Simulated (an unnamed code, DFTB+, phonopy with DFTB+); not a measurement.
# NaGeCl3 (Pm-3m): cheap methods against DFT phonons

Wanted: phonons of NaGeCl3 (Pm-3m) from tight binding beside DFT, with their cost.

Method: DFT LDA, scalar-relativistic, plane waves, PAW (first level), in the unnamed code.

The structure was built from a prototype and need not be the compound's stable phase.

## (1) The structure

It takes space group Pm-3m (No. 221, cubic). Conventional cell: a = 4.452 Å, b = 4.452 Å, c = 4.452 Å, α = 90.00°, β = 90.00°, γ = 90.00°. Nearest to Na lie 12 Cl at 3.15 Å. Nearest to Ge lie 6 Cl at 2.23 Å. Nearest to Cl lie 2 Ge at 2.23 Å and 4 Na at 3.15 Å. Farther neighbours and most contacts between anions are not listed.

As a file:

```cif
data_structure
_symmetry_space_group_name_H-M 'Pm-3m'
_symmetry_Int_Tables_number 221
_cell_length_a 4.4520
_cell_length_b 4.4520
_cell_length_c 4.4520
_cell_angle_alpha 90.000
_cell_angle_beta 90.000
_cell_angle_gamma 90.000
_cell_volume 88.24
loop_
_atom_site_label
_atom_site_type_symbol
_atom_site_symmetry_multiplicity
_atom_site_Wyckoff_symbol
_atom_site_fract_x
_atom_site_fract_y
_atom_site_fract_z
_atom_site_occupancy
Na1 Na 1 a 0.00000 0.00000 0.00000 1
Ge1 Ge 1 b 0.50000 0.50000 0.50000 1
Cl1 Cl 3 c 0.50000 0.50000 0.00000 1
```

## (2) A first look

A cheap run with smearing and empty bands tells whether the crystal has a gap, which sets the smearing width and the k meshes later on.

Contents of input.yaml:

```yaml
crystal:
  lattice:
    - [4.45199, 0.0, 0.0]
    - [0.0, 4.45199, 0.0]
    - [0.0, 0.0, 4.45199]
  atoms:
    - { symbol: Na, position: [0.0, 0.0, 0.0] }
    - { symbol: Ge, position: [0.5, 0.5, 0.5] }
    - { symbol: Cl, position: [0.5, 0.5, 0.0] }
    - { symbol: Cl, position: [0.5, 0.0, 0.5] }
    - { symbol: Cl, position: [0.0, 0.5, 0.5] }
kpoints:
  mp_grid: { grid: [4, 4, 4] }
hamiltonian:
  xc: lda
scf:
  occupations: { method: gaussian, width: 0.1 }
output:
  forces: true
  stress: true
  eigenvalues: true
```

Run with:

```sh
$ dft run input.yaml --threads 2 --pin off --max-ram 5120MiB --backend cpu --events-out ev --progress --plain --runs-dir out
```

Numbers of over 12 decimals in the logs are rounded to 6 here.

Output:

```text
Engine: dft, x86_64-unknown-linux-gnu
Pseudopotentials: kind: paw
Pseudopotential: Na, paw, valence charge 9, recommended cutoff 420 eV (normal), Na.paw
Pseudopotential: Ge, paw, valence charge 14, recommended cutoff 420 eV (normal), Ge.paw
Pseudopotential: Cl, paw, valence charge 7, recommended cutoff 420 eV (normal), Cl.paw
Functional definition: SPW92
  exchange = slater_x
  correlation = pw_c
Crystal: 5 atoms, lattice volume = 88.239 Å³
Basis set: ecut = 420 eV, 1743 PW (Γ)
Bands: 27, of which v1, the nominal top of the filled ones, is band 22 counted from 1 (21 counted from 0)
Symmetry: 48 space group operations
Space group: Pm-3m (ITA 221), of the structure as read, at distance tolerance 4.5e-5 Å
k-points: 10 of 64
Non-local potential: Na, projectors of the file, l = 0: 3, l = 1: 2, l = 2: 1
Non-local potential: Ge, projectors of the file, l = 0: 2, l = 1: 2, l = 2: 3, l = 3: 1
[...]
--- Forces (eV/Å), atoms counted from 1 ---
  atom   1  Na     0.00000000    -0.00000000     0.00000000
  atom   2  Ge     0.00000000    -0.00000000     0.00000000
  atom   3  Cl     0.00000000    -0.00000000     0.00000000
  atom   4  Cl     0.00000000     0.00000000    -0.00000000
  atom   5  Cl     0.00000000     0.00000000     0.00000000
  max |Σ_I F_I| component: 7.20e-29 eV/Å
--- Stress (GPa, compression-positive) ---
       25.959366       0.000000       0.000000
        0.000000      25.959366       0.000000
       -0.000000       0.000000      25.959366
  P = ⅓ Tr σ = 25.9594 GPa (259.594 kbar)
--- Band table (eV; the first three rows and the last of 10) ---
  k-point 0: bands = [... 18 lower, 4.2357, 4.4913, 4.4913, 4.4913, 9.8781, 12.8177, 12.8177, 12.8177, ... 1 higher]
  k-point 1: bands = [... 18 lower, 3.9921, 4.4066, 4.4066, 5.5146, 10.8865, 13.0737, 13.0903, 13.7267, ... 1 higher]
  k-point 2: bands = [... 18 lower, 3.7705, 4.4062, 4.4062, 7.8994, 10.7197, 12.2971, 13.4625, 13.6768, ... 1 higher]
  k-point 9: bands = [... 18 lower, 5.5888, 5.5888, 5.5888, 9.8816, 9.8816, 9.8816, 9.9515, 13.1325, ... 1 higher]
[key lines of the parts left out:]
SCF converged after 7 iterations
Free energy (F): -8817.103734 eV
Fermi energy:    10.292178 eV
```

It took 0.36 s on 2 threads of AMD EPYC 9R45, shared host; peak memory 0.39 GiB; 0.62 s of CPU time.

Numbers from this step:

```yaml
pressure: 25.96 GPa
volume_per_atom: 17.65 Å³
gap_on_the_k_mesh: 0 eV
```

No gap opens on this mesh, so smearing is kept; the start stands at 26 GPa.

## (3) Rough relaxation

The start is far from rest, so a first relaxation with loose thresholds takes it most of the way.

Edit input.yaml of step 2 so:

```diff
@@ -21 +21,6 @@
   eigenvalues: true
+relax:
+  adjacent_minimum: "off"
+  f_tol: 0.05
+  max_steps: 80
+  cell: { stress_tol: 0.5 }
```

Output:

```text
[...]
Crystal: 5 atoms, lattice volume = 88.239 Å³
Basis set: ecut = 420 eV, 1743 PW (Γ)
Bands: 27, of which v1, the nominal top of the filled ones, is band 22 counted from 1 (21 counted from 0)
Symmetry: 48 space group operations
[...]
k-points: 10 of 64
[...]
SCF iter   1: F=—  HF=-8817.118672 eV  |F-HF|=—  |Δ(HF+E_count)|=         —  Δρ=7.44e-3  dr2=3.60e-2  ethr=1.77e-3  ⟨swp⟩=5.9  Hψ=1280  notcnv=0
[...]
SCF iter   7: F=-8817.103734 eV  HF=-8817.103734 eV  |F-HF|=4.11e-10  |Δ(HF+E_count)|=   4.35e-8  Δρ=2.64e-6  dr2=5.19e-9  ethr=2.27e-10  ⟨swp⟩=6.4  Hψ=1075  notcnv=0
SCF 1 converged in 7 iterations: F = -8817.103734 eV  dr2 = 5.19e-9
[...]
--- Band table (eV; the first three rows and the last of 10) ---
  k-point 0: bands = [... 18 lower, 0.8198, 0.9066, 0.9066, 0.9066, 5.3148, 9.4059, 9.4059, 9.5050, ... 1 higher]
  k-point 1: bands = [... 18 lower, 0.7203, 0.8797, 0.8797, 1.1297, 5.9874, 8.3666, 8.9586, 9.5712, ... 1 higher]
  k-point 2: bands = [... 18 lower, 0.6257, 0.8845, 0.8845, 2.2757, 6.1486, 7.3004, 7.7809, 9.7953, ... 1 higher]
  k-point 9: bands = [... 18 lower, 1.5286, 1.5286, 1.5286, 4.9394, 5.0762, 5.0762, 5.0762, 6.2620, ... 1 higher]
--- Relaxed structure (6 steps of the walk, 6 accepted, 2 SCFs on fresh bases) ---
  F+E_penalty+E_count = -8819.65158684 eV   max|allowed force component| = 1.917e-29 eV/Å   (the final SCF, on the basis selected at the relaxed cell)
  cell:  # Å, volume = 129.8495 Å³
    - [5.063841, 0, 0]
    - [0, 5.063841, 0]
    - [0, 0, 5.063841]
  atoms:
    - { symbol: Na, position: [0, 0, 0] }
    - { symbol: Ge, position: [0.500000, 0.500000, 0.500000] }
    - { symbol: Cl, position: [0.500000, 0.500000, 0] }
    - { symbol: Cl, position: [0.500000, 0, 0.500000] }
    - { symbol: Cl, position: [0, 0.500000, 0.500000] }
[key lines of the parts left out:]
SCF converged after 4 iterations
Free energy (F): -8819.651587 eV
Fermi energy:    4.981965 eV
P = ⅓ Tr σ = 0.1579 GPa (1.579 kbar)
```

Wall time 2.7 s (2 threads); peak memory 0.45 GiB.

Step by step:

| step | energy less that of the first step (eV) | largest force component (eV/Å) | pressure (GPa) | volume (Å³) |
| --- | --- | --- | --- | --- |
| 1 | 0.0000 | 0.0000 | 25.96 | 88.24 |
| 2 | -1.6002 | 0.0000 | 13.11 | 101.78 |
| 3 | -2.3636 | 0.0000 | 4.16 | 116.65 |
| 4 | -2.4888 | 0.0000 | 0.75 | 125.13 |
| 5 | -2.4939 | 0.0000 | 0.11 | 127.14 |
| 6* | -2.5399 | 0.0000 | 0.78 | 127.14 |
| 7 | -2.5477 | 0.0000 | 0.16 | 129.85 |
| 8* | -2.5479 | 0.0000 | 0.16 | 129.85 |

Relaxation steps marked * repeat the geometry before them on a plane-wave basis chosen anew for their cell, so energy and pressure can jump there.

Forces are held to the 48 operations that the run works with; a distortion that breaks them can't arise in this run.

| cell as run | before | after | change |
| --- | --- | --- | --- |
| a (Å) | 4.452 | 5.064 | +13.7 % |
| b (Å) | 4.452 | 5.064 | +13.7 % |
| c (Å) | 4.452 | 5.064 | +13.7 % |
| volume (Å³/atom) | 17.65 | 25.97 | +47.2 % |

The relaxed structure:

```xyz
5
Lattice="5.0638 0.0000 0.0000 0.0000 5.0638 0.0000 0.0000 0.0000 5.0638" Properties=species:S:1:pos:R:3 pbc="T T T"
Na    0.0000    0.0000    0.0000
Ge    2.5319    2.5319    2.5319
Cl    2.5319    2.5319    0.0000
Cl    2.5319    0.0000    2.5319
Cl    0.0000    2.5319    2.5319
```

Worked out from the results:

| Item | Value |
| --- | --- |
| pressure | 0.1579 GPa |
| volume per atom | 25.97 Å³ |
| gap on the k-mesh | 0.1368 eV |

## (4) Relaxation

Harmonic phonons need atoms free of forces, and the cell at zero pressure is wanted, so the reference level first brings cell and atoms to rest.

Contents of input.yaml:

```yaml
crystal:
  lattice:
    - [5.0638414027, 0.0, 0.0]
    - [0.0, 5.0638414027, 0.0]
    - [0.0, 0.0, 5.0638414027]
  atoms:
    - { symbol: Na, position: [0.0, 0.0, 0.0] }
    - { symbol: Ge, position: [0.5, 0.5, 0.5] }
    - { symbol: Cl, position: [0.5, 0.5, 0.0] }
    - { symbol: Cl, position: [0.5, 0.0, 0.5] }
    - { symbol: Cl, position: [0.0, 0.5, 0.5] }
kpoints:
  mp_grid: { grid: [6, 6, 6] }
hamiltonian:
  xc: lda
scf:
  occupations: { method: gaussian, width: 0.01 }
output:
  forces: true
  stress: true
  eigenvalues: true
  write_density: true
  write_potential: true
  elf: true
  volumetric_format: npy
relax:
  adjacent_minimum: "off"
  f_tol: 0.005
  max_steps: 80
  cell: { stress_tol: 0.05 }
```

Output:

```text
[...]
Crystal: 5 atoms, lattice volume = 129.850 Å³
Basis set: ecut = 420 eV, 2517 PW (Γ)
Bands: 27, of which v1, the nominal top of the filled ones, is band 22 counted from 1 (21 counted from 0)
Symmetry: 48 space group operations
[...]
k-points: 20 of 216
[...]
SCF iter   1: F=—  HF=-8819.739177 eV  |F-HF|=—  |Δ(HF+E_count)|=         —  Δρ=5.39e-3  dr2=2.84e-2  ethr=1.77e-3  ⟨swp⟩=6.8  Hψ=2389  notcnv=0
[...]
SCF iter   8: F=-8819.724556 eV  HF=-8819.724556 eV  |F-HF|=2.70e-9  |Δ(HF+E_count)|=   6.07e-9  Δρ=2.25e-6  dr2=4.35e-9  ethr=2.27e-10  ⟨swp⟩=11.4  Hψ=3367  notcnv=0
SCF 1 converged in 8 iterations: F = -8819.724556 eV  dr2 = 4.35e-9
[...]
relax step   1: F+E_penalty+E_count = -8819.72455605 eV  Δ(F+E_penalty+E_count) = +0.000e0 eV  max|allowed force component| = 5.769e-29 eV/Å  Δτ_max = 0.0000 Å  P = -0.126 GPa  Ω = 129.850 Å³  (8 SCF iters, dr2 threshold 1.00e-7 eV, accepted)
[...]
relax step   2: F+E_penalty+E_count = -8819.72473896 eV  Δ(F+E_penalty+E_count) = -1.829e-4 eV  max|allowed force component| = 3.309e-29 eV/Å  Δτ_max = 0.0000 Å  P = -0.045 GPa  Ω = 129.533 Å³  energy of the carried Pulay correction = +1.351e-5 eV  (5 SCF iters, dr2 threshold 3.95e-8 eV, accepted)
[...]
relax step   3: F+E_penalty+E_count = -8819.72472759 eV  Δ(F+E_penalty+E_count) = +1.137e-5 eV  max|allowed force component| = 1.515e-29 eV/Å  Δτ_max = 0.0000 Å  P = -0.046 GPa  Ω = 129.533 Å³  stress off target by 4.55e-2 GPa  SCF on the basis re-selected at this cell (its energy is not comparable with the rows above)  (5 SCF iters)
basis re-selected at this cell: Δ(F+E_penalty+E_count) = +1.137e-5 eV, ΔP = -0.000 GPa vs the last step (what re-selecting the basis moved, of the pressure what is left beyond the Pulay correction that the steps carried, after the strain that the cell walked since its last selection, with what the two solves' SCF thresholds leave and, on support functions, any second-order correction that the steps lacked; it is no m [...]
SCF converged after 5 iterations
Free energy (F): -8819.724728 eV
[...]
Internal energy: -8819.724728 eV  (E = F + TS)
E sigma→0 (E₀):  -8819.724728 eV
Fermi energy:    5.046744 eV
[...]
--- Stress (GPa, compression-positive) ---
       -0.045504      -0.000000       0.000000
       -0.000000      -0.045504      -0.000000
        0.000000      -0.000000      -0.045504
  P = ⅓ Tr σ = -0.0455 GPa (-0.455 kbar)
--- Band table (eV; the first three rows and the last of 20) ---
  k-point 0: bands = [... 18 lower, 0.8287, 0.9159, 0.9159, 0.9159, 5.3331, 9.4224, 9.4224, 9.5239, ... 1 higher]
  k-point 1: bands = [... 18 lower, 0.7781, 0.8912, 0.8912, 0.9586, 5.6529, 9.2403, 9.4362, 9.5519, ... 1 higher]
  k-point 2: bands = [... 18 lower, 0.6807, 0.8906, 0.8906, 1.5643, 6.4221, 7.4259, 8.5870, 9.6752, ... 1 higher]
  k-point 19: bands = [... 18 lower, 1.5397, 1.5397, 1.5397, 4.9816, 5.1127, 5.1127, 5.1127, 6.2797, ... 1 higher]
--- Relaxed structure (2 steps of the walk, 2 accepted, 1 SCFs on fresh bases) ---
[...]
cell:  # Å, volume = 129.5325 Å³
    - [5.059717, 0, 0]
    - [0, 5.059717, 0.0]
    - [0, 0.0, 5.059717]
  atoms:
    - { symbol: Na, position: [0, 0, 0] }
    - { symbol: Ge, position: [0.500000, 0.500000, 0.500000] }
    - { symbol: Cl, position: [0.500000, 0.500000, 0] }
    - { symbol: Cl, position: [0.500000, 0, 0.500000] }
    - { symbol: Cl, position: [0, 0.500000, 0.500000] }
```

The job ended after 2.1 s (2 threads; peak memory 0.47 GiB).

Little changed from the start: no atom moved by 0.005 Å and no cell edge by 0.1 %.

Numbers from this step:

```
pressure          : -0.04550 GPa
gap on the k-mesh : 0.1312 eV
volume per atom   : 25.91 Å³
```

## (5) Tight relaxation

Linear response wants forces and stress near zero, so the relaxation is tightened.

Contents of input.yaml:

```yaml
crystal:
  lattice:
    - [5.0597173003, 0.0, 0.0]
    - [0.0, 5.0597173003, 0.0]
    - [0.0, 0.0, 5.0597173003]
  atoms:
    - { symbol: Na, position: [0.0, 0.0, 0.0] }
    - { symbol: Ge, position: [0.5, 0.5, 0.5] }
    - { symbol: Cl, position: [0.5, 0.5, 0.0] }
    - { symbol: Cl, position: [0.5, 0.0, 0.5] }
    - { symbol: Cl, position: [0.0, 0.5, 0.5] }
kpoints:
  mp_grid: { grid: [6, 6, 6] }
hamiltonian:
  xc: lda
scf:
  occupations: { method: gaussian, width: 0.01 }
output:
  forces: true
  stress: true
  eigenvalues: true
relax:
  adjacent_minimum: "off"
  f_tol: 0.001
  max_steps: 60
  cell: { stress_tol: 0.01 }
```

Output:

```text
[...]
Crystal: 5 atoms, lattice volume = 129.533 Å³
Basis set: ecut = 420 eV, 2517 PW (Γ)
Bands: 27, of which v1, the nominal top of the filled ones, is band 22 counted from 1 (21 counted from 0)
Symmetry: 48 space group operations
[...]
k-points: 20 of 216
[...]
SCF iter   1: F=—  HF=-8819.739397 eV  |F-HF|=—  |Δ(HF+E_count)|=         —  Δρ=5.41e-3  dr2=2.86e-2  ethr=1.77e-3  ⟨swp⟩=6.6  Hψ=2385  notcnv=0
[...]
SCF iter   8: F=-8819.724728 eV  HF=-8819.724728 eV  |F-HF|=2.03e-9  |Δ(HF+E_count)|=   5.62e-9  Δρ=2.09e-6  dr2=3.91e-9  ethr=2.27e-10  ⟨swp⟩=8.2  Hψ=2053  notcnv=0
the search or the solves at the SCF's close seem to have found levels that the self-consistency loop had missed (the run counts 1). By its estimate they hold under 1e-12 electrons; where the run keeps them, the occupations were computed again with them
SCF 1 converged in 8 iterations: F = -8819.724728 eV  dr2 = 3.91e-9
[...]
relax step   1: F+E_penalty+E_count = -8819.72472758 eV  Δ(F+E_penalty+E_count) = +0.000e0 eV  max|allowed force component| = 1.299e-29 eV/Å  Δτ_max = 0.0000 Å  P = -0.046 GPa  Ω = 129.533 Å³  (8 SCF iters, dr2 threshold 1.00e-7 eV, accepted)
[...]
relax step   2: F+E_penalty+E_count = -8819.72475450 eV  Δ(F+E_penalty+E_count) = -2.691e-5 eV  max|allowed force component| = 2.185e-29 eV/Å  Δτ_max = 0.0000 Å  P = -0.016 GPa  Ω = 129.418 Å³  energy of the carried Pulay correction = +4.850e-6 eV  (5 SCF iters, dr2 threshold 5.19e-9 eV, accepted)
[...]
relax step   4: F+E_penalty+E_count = -8819.72475404 eV  Δ(F+E_penalty+E_count) = +6.504e-6 eV  max|allowed force component| = 4.904e-30 eV/Å  Δτ_max = 0.0000 Å  P = -0.000 GPa  Ω = 129.354 Å³  stress off target by 5.75e-5 GPa  SCF on the basis re-selected at this cell (its energy is not comparable with the rows above)  (5 SCF iters)
[...]
SCF converged after 5 iterations
Free energy (F): -8819.724754 eV
[...]
Internal energy: -8819.724754 eV  (E = F + TS)
E sigma→0 (E₀):  -8819.724754 eV
Fermi energy:    5.066171 eV
[...]
--- Stress (GPa, compression-positive) ---
       -0.000057       0.000000      -0.000000
        0.000000      -0.000057       0.000000
       -0.000000       0.000000      -0.000057
  P = ⅓ Tr σ = -0.0001 GPa (-0.001 kbar)
--- Band table (eV; the first three rows and the last of 20) ---
  k-point 0: bands = [... 18 lower, 0.8386, 0.9262, 0.9262, 0.9262, 5.3453, 9.4337, 9.4337, 9.5341, ... 1 higher]
  k-point 1: bands = [... 18 lower, 0.7879, 0.9014, 0.9014, 0.9696, 5.6656, 9.2524, 9.4590, 9.5649, ... 1 higher]
  k-point 2: bands = [... 18 lower, 0.6902, 0.9008, 0.9008, 1.5787, 6.4358, 7.4449, 8.6011, 9.6925, ... 1 higher]
  k-point 19: bands = [... 18 lower, 1.5513, 1.5513, 1.5513, 5.0055, 5.1278, 5.1278, 5.1278, 6.2908, ... 1 higher]
--- Relaxed structure (3 steps of the walk, 3 accepted, 1 SCFs on fresh bases) ---
[...]
cell:  # Å, volume = 129.3542 Å³
    - [5.057394, 0, 0]
    - [0, 5.057394, 0]
    - [0.0, 0, 5.057394]
  atoms:
    - { symbol: Na, position: [0, 0, 0] }
    - { symbol: Ge, position: [0.5, 0.5, 0.5] }
    - { symbol: Cl, position: [0.5, 0.5, 0] }
    - { symbol: Cl, position: [0.5, 0, 0.5] }
    - { symbol: Cl, position: [0, 0.5, 0.5] }
```

Run time: 2.6 s. Hardware: 2 threads; peak memory 0.47 GiB; 4.9 s of CPU time.

Little changed from the start: no atom moved by 0.005 Å and no cell edge by 0.1 %.

Numbers from this step:

* pressure: -5.75e-5 GPa
* gap on the k-mesh: 0.1223 eV
* volume per atom: 25.87 Å³

The pressure is down to 5.7e-5 GPa. A gap of 0.12 eV has opened in the relaxed cell.

[end of part 1 of 4]

[Host names and launcher messages were left out of these logs when they were recorded.]

[Logs are printed without paths, hosts, clocks, repeated set-up lines and the standing remarks that a program may print on its own settings, such as how far it seeks lower states.]

[Hosts, paths, dates, database ids (printed as entryN), source tags and the programs' standing remarks are cut or masked in the printed files.]
